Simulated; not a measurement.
# Simulated STM of NH3 on Mg(0001), top site, part 2 of 3

What would an STM show on NH3 on Mg(0001), top site at several biases?

Plane-wave DFT, PBE-D3(BJ), built-in PAW (the session's first sound run).

So far, work function, upper face (eV): step 2 (relaxing the slab) 2.98.

**3. Images and spectra (continued)**

Band density in the ca plane at fractional y = 1.000, with atoms of Mg and N within 0.2 Å of it.

Values in units of 1e-3 Å⁻³, 13 rows by 16 columns, each cell a mean:
```
1.1 1.2 2.0 1.3 0.7 2.9 1.6 0.7 1.4 2.0 0.2 0.1 0.0 0.0 0.0 0.0
1.3 1.7 2.3 1.4 0.6 2.3 1.8 1.6 0.7 0.3 0.3 0.1 0.0 0.0 0.0 0.0
1.6 1.8 2.0 1.5 0.5 1.8 1.7 2.2 1.5 0.6 0.2 0.1 0.0 0.0 0.0 0.0
2.1 1.6 1.6 1.7 0.4 1.7 1.3 2.0 1.8 0.6 0.1 0.0 0.0 0.0 0.0 0.0
2.2 1.8 1.5 1.9 0.5 1.7 1.5 1.7 1.7 0.5 0.1 0.0 0.0 0.0 0.0 0.0
2.0 1.8 1.9 2.0 0.5 1.9 1.9 1.9 1.3 0.4 0.1 0.0 0.0 0.0 0.0 0.0
1.8 1.9 1.9 2.1 0.4 1.9 2.2 2.0 1.2 0.3 0.1 0.0 0.0 0.0 0.0 0.0
2.1 1.6 1.8 2.0 0.5 1.9 1.6 1.8 1.4 0.4 0.1 0.0 0.0 0.0 0.0 0.0
2.2 2.0 1.5 1.8 0.4 1.7 1.6 1.8 1.8 0.5 0.1 0.0 0.0 0.0 0.0 0.0
2.0 1.6 1.7 1.7 0.4 1.7 1.3 2.1 1.8 0.6 0.2 0.0 0.0 0.0 0.0 0.0
1.5 1.8 2.0 1.5 0.5 1.9 1.7 2.0 1.3 0.6 0.3 0.1 0.0 0.0 0.0 0.0
1.2 1.6 2.3 1.4 0.6 2.5 1.8 1.3 0.5 0.3 0.3 0.1 0.0 0.0 0.0 0.0
1.1 1.4 1.9 1.3 0.7 3.0 1.6 0.9 2.2 3.1 0.1 0.1 0.0 0.0 0.0 0.0
```
Columns run along c (16.0 Å, from fractional 0.28 to 0.94 of the cell), rows up along a (9.6 Å). Atoms in or near the plane, at fractional coordinates: Mg at (0.35, 0.00), Mg at (0.35, 0.33), Mg at (0.35, 0.67), Mg at (0.56, 0.00), Mg at (0.56, 0.34), Mg at (0.56, 0.66), N at (0.65, 0.00).

Band density in the ca plane at fractional y = 1.000, with atoms of Mg and N within 0.2 Å of it.

Values in units of 1e-2 Å⁻³, 13 rows by 16 columns, each cell a mean:
```
0.5 0.9 1.4 1.2 0.8 0.4 0.2 0.7 0.3 0.0 0.0 0.0 0.0 0.0 0.0 0.0
0.8 0.8 1.0 0.9 0.7 0.8 0.7 0.2 0.1 0.0 0.0 0.0 0.0 0.0 0.0 0.0
0.8 0.7 0.9 0.9 0.7 0.8 1.0 0.4 0.1 0.0 0.0 0.0 0.0 0.0 0.0 0.0
0.5 0.8 1.2 1.3 0.9 0.5 1.0 0.5 0.1 0.0 0.0 0.0 0.0 0.0 0.0 0.0
0.6 0.8 1.3 1.4 0.9 0.7 0.8 0.5 0.1 0.0 0.0 0.0 0.0 0.0 0.0 0.0
0.6 0.8 1.1 1.1 0.9 0.7 1.0 0.4 0.1 0.0 0.0 0.0 0.0 0.0 0.0 0.0
0.8 0.8 0.9 0.9 0.9 0.9 1.0 0.4 0.1 0.0 0.0 0.0 0.0 0.0 0.0 0.0
0.5 0.8 1.1 1.2 0.9 0.6 0.9 0.4 0.1 0.0 0.0 0.0 0.0 0.0 0.0 0.0
0.7 0.8 1.3 1.4 0.9 0.7 0.8 0.5 0.1 0.0 0.0 0.0 0.0 0.0 0.0 0.0
0.5 0.8 1.1 1.2 0.8 0.6 1.0 0.5 0.1 0.0 0.0 0.0 0.0 0.0 0.0 0.0
0.8 0.7 0.9 0.8 0.7 0.9 0.9 0.3 0.1 0.0 0.0 0.0 0.0 0.0 0.0 0.0
0.7 0.8 1.1 1.0 0.7 0.7 0.5 0.1 0.1 0.0 0.0 0.0 0.0 0.0 0.0 0.0
0.6 0.9 1.5 1.3 0.8 0.5 0.2 1.2 0.4 0.0 0.0 0.0 0.0 0.0 0.0 0.0
```
Columns run along c (16.0 Å, from fractional 0.34 to 0.99 of the cell), rows up along a (9.6 Å). Atoms in or near the plane, at fractional coordinates: Mg at (0.35, 0.00), Mg at (0.35, 0.33), Mg at (0.35, 0.67), Mg at (0.56, 0.00), Mg at (0.56, 0.34), Mg at (0.56, 0.66), N at (0.65, 0.00).

Band density in the ca plane at fractional y = 1.000, with atoms of Mg and N within 0.2 Å of it.

Values in units of 1e-2 Å⁻³, 13 rows by 16 columns, each cell a mean:
```
1.6 2.3 3.6 3.1 2.2 1.5 0.6 1.8 0.6 0.1 0.0 0.0 0.0 0.0 0.0 0.0
2.6 2.3 2.8 2.5 2.2 2.6 1.7 0.3 0.2 0.1 0.0 0.0 0.0 0.0 0.0 0.0
2.6 2.2 2.6 2.5 2.3 2.8 2.4 0.8 0.2 0.1 0.0 0.0 0.0 0.0 0.0 0.0
1.6 2.2 3.2 3.3 2.3 1.6 2.2 1.0 0.2 0.0 0.0 0.0 0.0 0.0 0.0 0.0
1.9 2.2 3.3 3.4 2.3 2.0 1.8 1.0 0.2 0.0 0.0 0.0 0.0 0.0 0.0 0.0
2.1 2.4 2.8 2.9 2.5 2.2 2.3 0.9 0.2 0.0 0.0 0.0 0.0 0.0 0.0 0.0
2.7 2.4 2.4 2.5 2.5 2.8 2.4 0.8 0.2 0.0 0.0 0.0 0.0 0.0 0.0 0.0
1.7 2.3 3.0 3.1 2.5 1.8 2.2 0.9 0.2 0.0 0.0 0.0 0.0 0.0 0.0 0.0
2.1 2.1 3.3 3.5 2.2 2.2 1.8 1.0 0.2 0.0 0.0 0.0 0.0 0.0 0.0 0.0
1.7 2.2 3.1 3.1 2.3 1.8 2.3 1.0 0.2 0.0 0.0 0.0 0.0 0.0 0.0 0.0
2.7 2.3 2.5 2.3 2.2 2.8 2.3 0.7 0.2 0.1 0.0 0.0 0.0 0.0 0.0 0.0
2.3 2.4 3.0 2.7 2.2 2.3 1.4 0.3 0.3 0.1 0.0 0.0 0.0 0.0 0.0 0.0
1.9 2.3 3.6 3.2 2.2 1.6 0.5 2.9 0.8 0.1 0.0 0.0 0.0 0.0 0.0 0.0
```
Columns run along c (16.0 Å, from fractional 0.34 to 0.99 of the cell), rows up along a (9.6 Å). Atoms in or near the plane, at fractional coordinates: Mg at (0.35, 0.00), Mg at (0.35, 0.33), Mg at (0.35, 0.67), Mg at (0.56, 0.00), Mg at (0.56, 0.34), Mg at (0.56, 0.66), N at (0.65, 0.00).

By hand: a state at energy E under a flat barrier decays with κ = 0.512 √(barrier in eV) Å⁻¹. For the window at +0.05 V the mean barrier is 3.01 − (+0.03) = 2.99 eV, so κ = 0.89 Å⁻¹ for states at the zone centre; the fit gives 1.01 Å⁻¹. It is larger, as for states with momentum along the surface, which decay faster.

Over the biases and setpoints the corrugation runs from 0.83 to 1.7 Å.

**4. Another functional: hamiltonian.xc = "lda"**

This step: plane-wave DFT, LDA, built-in PAW; Tersoff-Hamann images, but for the change named below.

The geometry is kept and the functional is LDA; other changes against the main runs: but for the change named below files and no dispersion term, which doesn't act on the electrons.

Contents of input.yaml:

```yaml
crystal:
  lattice:
    - [9.63, 0.0, 0.0]
    - [4.815, 8.3398246384, 0.0]
    - [0.0, 0.0, 24.5013378067]
  atoms:
    - { symbol: Mg, position: [0.0, 0.0, 0.3469198322] }
    - { symbol: Mg, position: [0.0, 0.33333333, 0.3469198322] }
    - { symbol: Mg, position: [0.0, 0.66666667, 0.3469198322] }
    - { symbol: Mg, position: [0.33333333, 0.0, 0.3469198322] }
    - { symbol: Mg, position: [0.3333333333, 0.3333333333, 0.3469198322] }
    - { symbol: Mg, position: [0.33333333, 0.66666667, 0.3469198322] }
    - { symbol: Mg, position: [0.66666667, 0.0, 0.3469198322] }
    - { symbol: Mg, position: [0.66666667, 0.33333333, 0.3469198322] }
    - { symbol: Mg, position: [0.6666666667, 0.6666666667, 0.3469198322] }
    - { symbol: Mg, position: [0.2229216562, 0.2229566965, 0.4513475206] }
    - { symbol: Mg, position: [0.2229566965, 0.5541216473, 0.4513475206] }
    - { symbol: Mg, position: [0.2197845212, 0.890110598, 0.4530986651] }
    - { symbol: Mg, position: [0.5541216473, 0.2229216562, 0.4513475206] }
    - { symbol: Mg, position: [0.555881358, 0.5559356331, 0.4513581025] }
    - { symbol: Mg, position: [0.5559356331, 0.8881830089, 0.4513581025] }
    - { symbol: Mg, position: [0.8901048807, 0.2197845212, 0.4530986651] }
    - { symbol: Mg, position: [0.8881830089, 0.555881358, 0.4513581025] }
    - { symbol: Mg, position: [0.890110598, 0.8901048807, 0.4530986651] }
    - { symbol: Mg, position: [0.0, 0.0, 0.563357119] }
    - { symbol: Mg, position: [-4.33536e-05, 0.3358479478, 0.5555120246] }
    - { symbol: Mg, position: [-4.14407e-05, 0.6641033014, 0.5554683838] }
    - { symbol: Mg, position: [0.3359381393, -4.14407e-05, 0.5554683838] }
    - { symbol: Mg, position: [0.3333333333, 0.3333333333, 0.5574901313] }
    - { symbol: Mg, position: [0.3358479478, 0.6641954058, 0.5555120246] }
    - { symbol: Mg, position: [0.6641954058, -4.33536e-05, 0.5555120246] }
    - { symbol: Mg, position: [0.6641033014, 0.3359381393, 0.5554683838] }
    - { symbol: Mg, position: [0.6666666667, 0.6666666667, 0.5569294352] }
    - { symbol: "N", position: [0.0, 0.0, 0.6542770813] }
    - { symbol: H, position: [0.0511228078, 0.8856858127, 0.6694596199] }
    - { symbol: H, position: [0.0631913795, 0.0511228078, 0.6694596199] }
    - { symbol: H, position: [0.8856858127, 0.0631913795, 0.6694596199] }
kpoints:
  mp_grid: { grid: [6, 6, 1] }
hamiltonian:
  xc: lda
scf:
  occupations: { method: fermi_dirac, width: 0.05 }
  convergence: { dr2_threshold: 1.0e-09 }
  n_extra_bands: 55
efield:
  axis: 3
  dipole_correction: true
  ramp_position: 0.97
  ramp_width: 0.06
output:
  band_densities: [{ e_range: [-0.4, 0] }, { e_range: [0, 0.4] }]
  write_potential: true
  write_density: true
  volumetric_format: npy
basis:
  ecutwfc: "600 eV"
```

Started as:

```bash
$ dft run input.yaml --threads 4 --pin off --max-ram 12288MiB --backend cpu --events-out ev --progress --plain --runs-dir out
```

The job ended after 3.2 min (4 threads of Arm Neoverse V1, shared host; peak memory 11 GiB).

This step gave:

- energy at zero smearing: -51758.7045 eV
- work function, upper face: 3.138 eV
- work function, lower face: 3.927 eV
- dipole along the normal: 0.3500 e·Å
- decay constant at -0.4 V: 0.9917 Å⁻¹
- decay constant at +0.4 V: 0.9734 Å⁻¹
- step between the vacuum levels: -0.7886 eV

Tip height over the top atom over a1 and a2. Constant current at the density 1.959e-05 e/Å^3, sample bias -0.4 V.

Ten even steps from '0' (2.14 Å) to '9' (3.04 Å):
```
999987654321100112234678899
999987654321100011234567889
999987654322100001123456788
888887654322100000112345678
788877654322110000011234567
677776654322110000001123456
566666554322110000000112345
455555544322100000000011233
334444443321100000000001123
223333333221100000000000112
122223322211100000000000011
111222222111100000000000001
011111111111100000000000000
000111111111000000111000000
110000000000001111111111111
111000000000011111222222111
211100000000011122222222222
222111000000011122333333333
332211100000011223344444444
543322110000011223445555555
655432211000011233455666666
766543221100011233456677777
877654321100011223456778888
888765432110011123456788999
998876543211001123456788999
999876543211101122346788999
999887654321100112345678999
```
Columns: a1 from 0 to 0.975; rows upwards: a2 from 0 to 0.975.

Tip height over the top atom over a1 and a2. Constant current at the density 1.271e-05 e/Å^3, sample bias +0.4 V.

Values in Å, 12 rows by 16 columns, each cell a mean:
```
3.11 3.08 3.00 2.84 2.65 2.46 2.29 2.18 2.14 2.16 2.26 2.41 2.60 2.81 2.97 3.07
2.99 3.01 2.97 2.84 2.68 2.49 2.32 2.20 2.14 2.12 2.16 2.25 2.40 2.59 2.77 2.91
2.78 2.85 2.85 2.77 2.64 2.48 2.32 2.21 2.14 2.11 2.12 2.15 2.23 2.37 2.52 2.67
2.52 2.61 2.65 2.62 2.53 2.42 2.30 2.20 2.14 2.11 2.10 2.11 2.14 2.20 2.30 2.42
2.28 2.36 2.41 2.42 2.38 2.32 2.24 2.18 2.13 2.11 2.11 2.11 2.11 2.13 2.16 2.22
2.16 2.20 2.23 2.25 2.25 2.22 2.19 2.15 2.14 2.13 2.13 2.14 2.14 2.13 2.13 2.14
2.17 2.16 2.15 2.16 2.16 2.16 2.15 2.15 2.16 2.18 2.21 2.22 2.23 2.22 2.21 2.19
2.29 2.24 2.19 2.15 2.14 2.13 2.14 2.16 2.20 2.26 2.32 2.37 2.40 2.40 2.38 2.34
2.54 2.44 2.34 2.24 2.17 2.14 2.14 2.17 2.23 2.33 2.45 2.55 2.62 2.65 2.64 2.60
2.80 2.70 2.56 2.40 2.27 2.19 2.15 2.16 2.23 2.34 2.50 2.65 2.78 2.86 2.88 2.86
3.01 2.92 2.79 2.60 2.42 2.27 2.18 2.15 2.19 2.30 2.47 2.65 2.83 2.96 3.03 3.04
3.11 3.05 2.94 2.76 2.56 2.38 2.23 2.16 2.16 2.23 2.37 2.55 2.75 2.94 3.05 3.11
```
Columns: a1 from 0 to 0.975; rows upwards: a2 from 0 to 0.975.

The work function comes to 3.14 eV, +0.13 eV from the first level.

**5. Another functional: hamiltonian.xc = "rpbe"**

This step: plane-wave DFT, RPBE, built-in PAW; Tersoff-Hamann images, but for the change named below.

The geometry is kept and the functional is RPBE; other changes against the main runs: but for the change named below files and no dispersion term, which doesn't act on the electrons.

input.yaml: that of step 4 with these lines changed.

```diff
@@ -40,3 +40,3 @@
 hamiltonian:
-  xc: lda
+  xc: rpbe
 scf:
```

Run time: 3.3 min. Hardware: 4 threads; peak memory 11 GiB; 12 min of CPU time.

Numbers from this step:

| Property | Result |
| --- | --- |
| energy at zero smearing | -52448.5789 eV |
| work function, upper face | 2.954 eV |
| work function, lower face | 3.742 eV |
| dipole along the normal | 0.3494 e·Å |
| decay constant at -0.4 V | 0.9612 Å⁻¹ |
| decay constant at +0.4 V | 0.9424 Å⁻¹ |
| step between the vacuum levels | -0.7873 eV |

Tip height over the top atom over a1 and a2. Constant current at the density 1.648e-05 e/Å^3, sample bias -0.4 V.

Values in Å, 12 rows by 16 columns, each cell a mean:
```
3.09 3.07 2.99 2.84 2.65 2.47 2.30 2.20 2.16 2.18 2.28 2.42 2.61 2.81 2.96 3.06
2.99 3.00 2.96 2.84 2.68 2.51 2.34 2.21 2.15 2.13 2.17 2.27 2.41 2.60 2.77 2.91
2.78 2.84 2.84 2.77 2.64 2.49 2.34 2.22 2.14 2.10 2.10 2.15 2.24 2.38 2.53 2.68
2.53 2.61 2.65 2.62 2.54 2.43 2.31 2.21 2.14 2.09 2.07 2.08 2.13 2.21 2.31 2.43
2.30 2.36 2.41 2.42 2.39 2.33 2.26 2.19 2.14 2.10 2.08 2.08 2.09 2.12 2.17 2.24
2.18 2.21 2.23 2.25 2.24 2.22 2.20 2.17 2.15 2.14 2.13 2.13 2.13 2.13 2.15 2.16
2.19 2.17 2.15 2.14 2.14 2.14 2.14 2.16 2.18 2.20 2.22 2.24 2.24 2.23 2.22 2.20
2.31 2.25 2.19 2.13 2.10 2.09 2.11 2.15 2.20 2.27 2.34 2.39 2.41 2.41 2.40 2.36
2.55 2.45 2.34 2.23 2.15 2.11 2.10 2.15 2.22 2.33 2.45 2.55 2.62 2.66 2.65 2.61
2.80 2.70 2.57 2.40 2.27 2.17 2.13 2.15 2.22 2.35 2.50 2.65 2.77 2.85 2.88 2.86
3.00 2.92 2.78 2.60 2.42 2.28 2.18 2.16 2.20 2.31 2.48 2.65 2.82 2.95 3.02 3.03
3.10 3.04 2.93 2.76 2.57 2.39 2.25 2.18 2.17 2.24 2.38 2.56 2.75 2.93 3.04 3.10
```
Columns: a1 from 0 to 0.975; rows upwards: a2 from 0 to 0.975.

Tip height over the top atom over a1 and a2. Constant current at the density 1.458e-05 e/Å^3, sample bias +0.4 V.

Values in Å, 12 rows by 16 columns, each cell a mean:
```
3.14 3.11 3.03 2.87 2.66 2.45 2.27 2.16 2.11 2.14 2.24 2.40 2.61 2.83 3.00 3.10
3.02 3.04 3.00 2.87 2.69 2.50 2.31 2.18 2.11 2.10 2.14 2.24 2.39 2.60 2.79 2.94
2.81 2.87 2.87 2.79 2.65 2.48 2.31 2.19 2.12 2.09 2.09 2.13 2.21 2.35 2.52 2.69
2.53 2.62 2.66 2.63 2.54 2.42 2.28 2.18 2.12 2.09 2.08 2.09 2.12 2.18 2.28 2.41
2.27 2.34 2.40 2.41 2.37 2.31 2.22 2.15 2.11 2.09 2.08 2.08 2.09 2.10 2.14 2.20
2.14 2.17 2.21 2.23 2.23 2.20 2.16 2.13 2.11 2.11 2.11 2.11 2.11 2.11 2.11 2.12
2.14 2.13 2.13 2.13 2.14 2.13 2.12 2.12 2.13 2.16 2.19 2.20 2.21 2.20 2.18 2.16
2.28 2.22 2.16 2.13 2.11 2.11 2.11 2.13 2.18 2.24 2.31 2.36 2.39 2.39 2.37 2.33
2.54 2.44 2.33 2.22 2.15 2.11 2.11 2.14 2.21 2.32 2.44 2.55 2.63 2.66 2.66 2.61
2.83 2.72 2.57 2.39 2.25 2.16 2.12 2.14 2.20 2.33 2.50 2.67 2.80 2.88 2.91 2.89
3.04 2.95 2.81 2.61 2.41 2.26 2.15 2.13 2.17 2.28 2.47 2.67 2.85 2.99 3.06 3.08
3.14 3.09 2.97 2.78 2.57 2.37 2.21 2.13 2.13 2.20 2.36 2.56 2.77 2.97 3.08 3.14
```
Columns: a1 from 0 to 0.975; rows upwards: a2 from 0 to 0.975.

The work function comes to 2.95 eV, -0.06 eV from the first level.

**6. Varying the input**

This step: plane-wave DFT, PBE-D3(BJ), built-in PAW; Tersoff-Hamann images.

A run with a changed input: it repeats the earlier run that gave the images with kpoints.mp_grid.grid from [6, 6, 1] to [2, 2, 1]; its output block differs too.

input.yaml: that of step 5 with these lines changed.

```diff
@@ -38,5 +38,6 @@
 kpoints:
-  mp_grid: { grid: [6, 6, 1] }
+  mp_grid: { grid: [2, 2, 1] }
 hamiltonian:
-  xc: rpbe
+  xc: pbe
+  dispersion: d3bj
 scf:
```

It took 32 s on 4 threads; peak memory 5.4 GiB.

```tsv
quantity	this run	earlier run	difference
work function, upper face (eV)	3.045	3.011	0.034
work function, lower face (eV)	3.808	3.803	0.0051
dipole along the normal (e·Å)	0.3389	0.3515	-0.013
decay constant at -0.4 V (Å⁻¹)	0.9812	0.9720	0.0092
corrugation at -0.4 V, setpoint from 2.5 Å (Å)	0.9493	0.9311	0.018
decay constant at +0.4 V (Å⁻¹)	0.9679	0.9529	0.015
corrugation at +0.4 V, setpoint from 2.5 Å (Å)	1.479	1.046	0.43
```

What moves beyond 0.01 in its unit (for the dipole 0.5 % and 5e-5 e·Å, for corrugations under 0.1 Å a tenth of their size): corrugation at +0.4 V, setpoint from 2.5 Å (+0.432 Å), dipole along the normal (-0.0126 e·Å), work function, upper face (+0.0336 eV), corrugation at -0.4 V, setpoint from 2.5 Å (+0.0182 Å) and decay constant at +0.4 V (+0.015 Å⁻¹).

The change shows in the results, which are not taken further.

(Continued in part 3 of 3.)

[Logs are printed without paths, hosts, clocks, repeated set-up lines and the standing remarks that a program may print on its own settings, such as how far it seeks lower states.]

[Hosts, paths, dates, database ids (printed as entryN), source tags and the programs' standing remarks are cut or masked in the printed files.]
